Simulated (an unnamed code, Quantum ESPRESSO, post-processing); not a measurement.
# Screening and band shifts of 1T-SnF2, 2 layers, AA' stacking, part 5 of 6

Aim: how 1T-SnF2, 2 layers, AA' stacking screens a field along its normal, and what the field does to its bands.

Quantum ESPRESSO 7.5; plane-wave DFT, PBE, GBRV ultrasoft pseudopotentials; geometry and cross-check by the unnamed code with PAW datasets.

So far. Step 13 (Bands along a path: field 0.4 V/Å): Upper empty bands that drop with the field can be states of the vacuum, held by the sawtooth; they depend on the cell's width. Step 13 (Bands along a path: field 0.4 V/Å): Along this path the valence top lies at K and the conduction bottom at Γ.

## 14. Valence density

The density shows how far the electrons spill into the vacuum.

File f0.rho.in:

```
&inputpp
  prefix = 'f0'
  outdir = './out'
  filplot = 'f0.rho.dat'
  plot_num = 0
/
```

Started as:

```console
$ OMP_NUM_THREADS=1 mpirun -n 4 pp.x -in f0.rho.in > f0.rho.out
```

Numbers of over 12 decimals in the logs are rounded to 6 here.

Output:

```text
[banner, memory and clock lines left out]
Program POST-PROC v.7.5 starts

          URL

     ./out/f0.save/

     IMPORTANT: XC functional enforced from input :
     Exchange-correlation= PBE
                           (   1   4   3   4   0   0   0)
     Any further DFT definition will be discarded
     Please, verify this is what you really want

     negative rho (up, down):  3.586E-04 0.000E+00

     Adding external electric field

     Computed dipole along edir(3) :
        Dipole               -0.0771 Ry au,         -0.1960 Debye
        Dipole field         -0.0004 Ry au,

        Potential amp.        0.0386 Ry
        Total length         45.0812 bohr

     Calling punch_plot, plot_num =   0
     Writing data to file  f0.rho.dat
     Message from routine chdens:
     namelist plot not found or invalid, exiting
```

Read from the output:

- electrons by integration: 56.00 e

The valence density, planar mean oscillates, so the rows of the table below give means over windows of 1 Å about each position, cut where the curve ends. Its maxima inside the range that stand out by 2 % of the span (Å: e/Å³): 9.8: 0.759, 10.7: 0.962, 11.5: 0.762, 13.3: 0.732, 14.3: 0.969, 15.1: 0.782. Its minima: 10.1: 0.664, 11.2: 0.669, 12.4: 0.113, 13.7: 0.590, 14.8: 0.739.

Mean over planes. Valence density, planar mean against z; means over each step:

| z (Å) | valence density, planar mean (e/Å³) |
| --- | --- |
| 6 | 5.2e-6 |
| 7 | 1.3e-4 |
| 8 | 0.00364 |
| 9 | 0.158 |
| 10 | 0.732 |
| 11 | 0.812 |
| 12 | 0.375 |
| 13 | 0.470 |
| 14 | 0.804 |
| 15 | 0.700 |
| 16 | 0.0877 |
| 17 | 0.00220 |
| 18 | 8.2e-5 |

Valence density in the ca plane at fractional y = 0.000, with atoms of Sn and F within 0.2 Å of it. It is the smooth field of the valence electrons, not physical close to the nuclei.

Values in units of 1e0 e/Å³, 6 rows by 16 columns, each cell a mean:
```
0.0 0.0 0.0 0.0 0.0 0.0 0.0 0.2 4.7 1.7 0.0 0.0 1.3 3.3 0.1 0.0
0.0 0.0 0.0 0.0 0.0 0.0 0.0 0.1 0.3 0.2 0.0 0.1 0.2 0.2 0.0 0.0
0.0 0.0 0.0 0.0 0.0 0.0 0.0 0.1 0.1 0.1 0.1 0.2 0.2 0.1 0.0 0.0
0.0 0.0 0.0 0.0 0.0 0.0 0.0 0.1 0.1 0.1 0.1 0.2 0.2 0.1 0.0 0.0
0.0 0.0 0.0 0.0 0.0 0.0 0.0 0.1 0.9 0.4 0.0 0.1 0.3 0.4 0.0 0.0
0.0 0.0 0.0 0.0 0.0 0.0 0.0 0.3 6.6 2.6 0.0 0.0 2.2 5.7 0.1 0.0
```
Columns run along c (16.0 Å, from fractional 0.09 to 0.73 of the cell), rows up along a (3.9 Å). Atoms in or near the plane, at fractional coordinates: Sn at (0.43, 0.00), F at (0.61, 0.00).

The density integrates to 56.000 electrons, as the 56 of the input ask.

## 15. Valence density

File f2.rho.in:

```
&inputpp
  prefix = 'f2'
  outdir = './out'
  filplot = 'f2.rho.dat'
  plot_num = 0
/
```

Started as:

```console
$ OMP_NUM_THREADS=1 mpirun -n 4 pp.x -in f2.rho.in > f2.rho.out
```

## 16. Charge moved by a field of 0.2 V/Å

Read from the output:

```
largest charge moved across a plane : 0.001039 e/Å²
dipole step                         : -1.053 eV
```

Table of planar mean by z:

| z (Å) | planar mean (e/Å³) |
| --- | --- |
| 5.0 | 7.6e-8 |
| 5.5 | 2.7e-7 |
| 6.0 | 9.4e-7 |
| 6.5 | 3.3e-6 |
| 7.0 | 1.1e-5 |
| 7.5 | 3.6e-5 |
| 8.0 | 1.1e-4 |
| 8.5 | 2.8e-4 |
| 9.0 | 5.6e-4 |
| 9.5 | 5.1e-4 |
| 10.0 | 4.2e-4 |
| 10.5 | 5.5e-5 |
| 11.0 | -7.3e-5 |
| 11.5 | -6.8e-4 |
| 12.0 | -2.0e-4 |
| 12.5 | 4.2e-6 |
| 13.0 | 1.6e-4 |
| 13.5 | 5.0e-4 |
| 14.0 | 1.5e-4 |
| 14.5 | -6.2e-5 |
| 15.0 | -6.8e-4 |
| 15.5 | -6.1e-4 |
| 16.0 | -4.9e-4 |
| 16.5 | -2.1e-4 |
| 17.0 | -7.5e-5 |
| 17.5 | -2.4e-5 |
| 18.0 | -7.2e-6 |
| 18.5 | -2.0e-6 |
| 19.0 | -5.5e-7 |
| 19.5 | -1.5e-7 |
| 20.0 | -4.0e-8 |

Running integral, electrons below z against z:

| z (Å) | running integral, electrons below z (e/Å²) |
| --- | --- |
| 5 | 3.6e-8 |
| 6 | 4.4e-7 |
| 7 | 5.2e-6 |
| 8 | 5.4e-5 |
| 9 | 3.8e-4 |
| 10 | 9.7e-4 |
| 11 | 9.9e-4 |
| 12 | 6.5e-4 |
| 13 | 6.6e-4 |
| 14 | 0.00101 |
| 15 | 8.5e-4 |
| 16 | 2.4e-4 |
| 17 | 2.8e-5 |
| 18 | 2.4e-6 |
| 19 | 1.8e-7 |
| 20 | 1.3e-8 |

## 17. Polarisability from the dipole between 0 and 0.1 V/A

This step gave:

```
change of slope in the vacuum : 0.10000 eV/Å
polarisability a cell         : 5.666 Å³
sheet polarisability 4πα/A    : 5.270 Å
```

Change of the potential energy, second field less first against z:

z (Å), change of the potential energy, second field less first (eV) and a bar from the least value:
```
        0     -0.489 #######
        1     -0.879 
        2     -0.779 ##
        3     -0.679 ###
        4     -0.579 #####
        5     -0.479 #######
        6     -0.379 ########
        7     -0.279 ##########
        8     -0.180 ############
        9     -0.094 #############
       10     -0.052 ##############
       11     -0.043 ##############
       12     -0.019 ###############
       13      0.026 ###############
       14      0.049 ################
       15      0.058 ################
       16      0.106 #################
       17      0.196 ##################
       18      0.295 ####################
       19      0.394 ######################
       20      0.494 #######################
       21      0.594 #########################
       22      0.694 ###########################
       23      0.794 ############################
       24      0.894 ##############################
```

## 18. Dipole against field

The dipole along the normal, dipole moment by applied field:

| applied field (V/Å) | dipole along the normal, dipole moment (e·Å) |
| --- | --- |
| 0.000 | -0.0408 |
| 0.100 | -0.00146 |
| 0.200 | 0.0378 |
| 0.400 | 0.116 |

## 19. Cross-check with the unnamed code: field 0.1 V/Å

As a check, the same structure is run in the unnamed code.

Level of this step: plane-wave DFT, PBE, unnamed-code PAW (unnamed code).

File input.yaml:

```yaml
crystal:
  lattice:
    - [3.9499604692, 0.0, 0.0]
    - [-1.9749802346, 3.4207661103, 0.0]
    - [0.0, 0.0, 24.8499274576]
  atoms:
    - { symbol: F, position: [0.6666666667, 0.3333333333, 0.3915018559] }
    - { symbol: Sn, position: [0.0, 0.0, 0.4286177604] }
    - { symbol: F, position: [0.3333333333, 0.6666666667, 0.4656421903] }
    - { symbol: F, position: [0.6666666667, 0.3333333333, 0.5332766491] }
    - { symbol: Sn, position: [0.3333333333, 0.6666666667, 0.5730877136] }
    - { symbol: F, position: [0.0, 0.0, 0.6078738307] }
kpoints:
  mp_grid: { grid: [12, 12, 1] }
hamiltonian:
  xc: pbe
scf:
  occupations: { method: fermi_dirac, width: 0.054 }
  convergence: { dr2_threshold: 1.0e-09 }
efield:
  axis: 3
  dipole_correction: true
  ramp_position: 0.97
  ramp_width: 0.04
  amplitude: 0.1
output:
  write_potential: true
  write_density: true
  volumetric_format: npy
```

Started as:

```console
$ dft run input.yaml --threads 4 --pin off --max-ram 8192MiB --backend cpu --events-out ev --progress --plain --runs-dir out
```

Output:

```text
[...]
Crystal: 6 atoms, lattice volume = 335.770 Å³
Basis set: ecut = 420 eV, 6623 PW (Γ)
Bands: 34, of which v1, the nominal top of the filled ones, is band 28 counted from 1 (27 counted from 0)
Symmetry: 6 space group operations
[...]
k-points: 19 of 144 (time reversal used)
[...]
SCF iter   1: F=—  HF=-15287.361685 eV  |F-HF|=—  |Δ(HF+E_count)|=         —  Δρ=6.10e-2  dr2=1.28e1  ethr=3.10e-3  p=0.051 e·Å  D=2.74e-2 V/Å  ΔV_dip=-0.68 eV  dr2_dipole=2.03e-3  V_vac-E_F(+/−)=6.73/5.29 eV  ⟨swp⟩=7.3  Hψ=2702  notcnv=0
[...]
SCF iter  13: F=-15283.398827 eV  HF=-15283.398827 eV  |F-HF|=3.38e-10  |Δ(HF+E_count)|=   4.08e-9  Δρ=4.24e-7  dr2=3.89e-10  ethr=1.79e-12  p=-0.002 e·Å  D=-9.54e-4 V/Å  ΔV_dip=0.02 eV  dr2_dipole=2.99e-12  V_vac-E_F(+/−)=5.86/3.71 eV  ⟨swp⟩=11.3  Hψ=2178  notcnv=0
SCF 1 converged in 13 iterations: F = -15283.398827 eV  dr2 = 3.89e-10
[...]
SCF converged after 13 iterations
Free energy (F): -15283.398827 eV
[...]
Internal energy: -15283.398827 eV  (E = F + TS)
E sigma→0 (E₀):  -15283.398827 eV
Fermi energy:    -1.215023 eV
Dipole field:    D = -0.000952 V/Å  (p = -0.001766 e·Å, saw-weighted, corrected)
Work function:   not extracted (applied field tilts the vacuum); planar V_es + V_field profile in the machine report
[...]
--- Band table (eV; the first three rows and the last of 19) ---
  k-point 0: bands = [... 24 lower, -5.6143, -5.3342, -4.9148, -3.8338, -0.3006, 1.1670, 2.6959, 3.4133, ... 2 higher]
  k-point 1: bands = [... 24 lower, -5.5072, -5.1975, -4.8262, -3.7554, -0.2292, 1.2143, 2.7697, 3.2288, ... 2 higher]
  k-point 2: bands = [... 24 lower, -5.3942, -5.0315, -4.5017, -3.5223, -0.0346, 1.3368, 2.7536, 3.0759, ... 2 higher]
  k-point 18: bands = [... 24 lower, -4.9886, -4.9387, -3.0164, -2.1849, 1.3169, 2.0950, 2.4281, 3.0412, ... 2 higher]
```

Wall time 8 s (4 threads); peak memory 0.68 GiB; 31 s of CPU time.

Read from the output:

* free energy: -15283.3988 eV
* Fermi energy: -1.215 eV
* gap by band count: 1.884 eV
* dipole along the normal: -0.001766 e·Å

At 0.1 V/Å the unnamed code's dipole is -0.0018 e Å against -0.0015 from pw.x.

## 20. Cross-check with the unnamed code: field -0.1 V/Å

input.yaml, as its differences from the input of step 19:

```diff
@@ -24,3 +24,3 @@
   ramp_width: 0.04
-  amplitude: 0.1
+  amplitude: -0.1
 output:
```

Output:

```text
[...]
Crystal: 6 atoms, lattice volume = 335.770 Å³
Basis set: ecut = 420 eV, 6623 PW (Γ)
Bands: 34, of which v1, the nominal top of the filled ones, is band 28 counted from 1 (27 counted from 0)
Symmetry: 6 space group operations
[...]
k-points: 19 of 144 (time reversal used)
[...]
k-point 0: bands = [... 24 lower, -5.7348, -5.3116, -5.0144, -3.9257, -0.2587, 1.0378, 3.1923, 3.4545, ... 2 higher]
  k-point 1: bands = [... 24 lower, -5.5999, -5.2461, -4.8761, -3.8538, -0.1852, 1.0827, 3.2116, 3.3172, ... 2 higher]
  k-point 2: bands = [... 24 lower, -5.4738, -5.1570, -4.4818, -3.6368, 0.0143, 1.2020, 2.8258, 3.2260, ... 2 higher]
  k-point 18: bands = [... 24 lower, -5.0967, -5.0959, -2.9610, -2.3253, 1.3725, 2.0557, 2.4739, 2.9493, ... 2 higher]
[key lines of the parts left out:]
SCF converged after 13 iterations
Free energy (F): -15283.407051 eV
Fermi energy:    -1.263410 eV
Dipole field:    D = -0.043364 V/Å  (p = -0.080466 e·Å, saw-weighted, corrected)
```

Wall time 8.2 s (4 threads); peak memory 0.68 GiB; 32 s of CPU time.

Numbers from this step:

| Property | Result |
| --- | --- |
| free energy | -15283.4071 eV |
| Fermi energy | -1.263 eV |
| gap by band count | 2.067 eV |
| dipole along the normal | -0.08047 e·Å |

## 21. Dipole against field, the unnamed code

Table of dipole along the normal, dipole moment by applied field:

| applied field (V/Å) | dipole along the normal, dipole moment (e·Å) |
| --- | --- |
| -0.1000 | -0.0805 |
| 0.0000 | -0.0411 |
| 0.1000 | -0.00177 |

[end of part 5 of 6]

[Logs are printed without paths, hosts, clocks, repeated set-up lines and the standing remarks that a program may print on its own settings, such as how far it seeks lower states.]

[Hosts, paths, dates, database ids (printed as entryN), source tags and the programs' standing remarks are cut or masked in the printed files.]

[Maps of the electrostatic potential energy from the unnamed code leave out the sawtooth potential of an applied field or a dipole correction, so their vacuum need not be flat; planar profiles and work functions include it.]
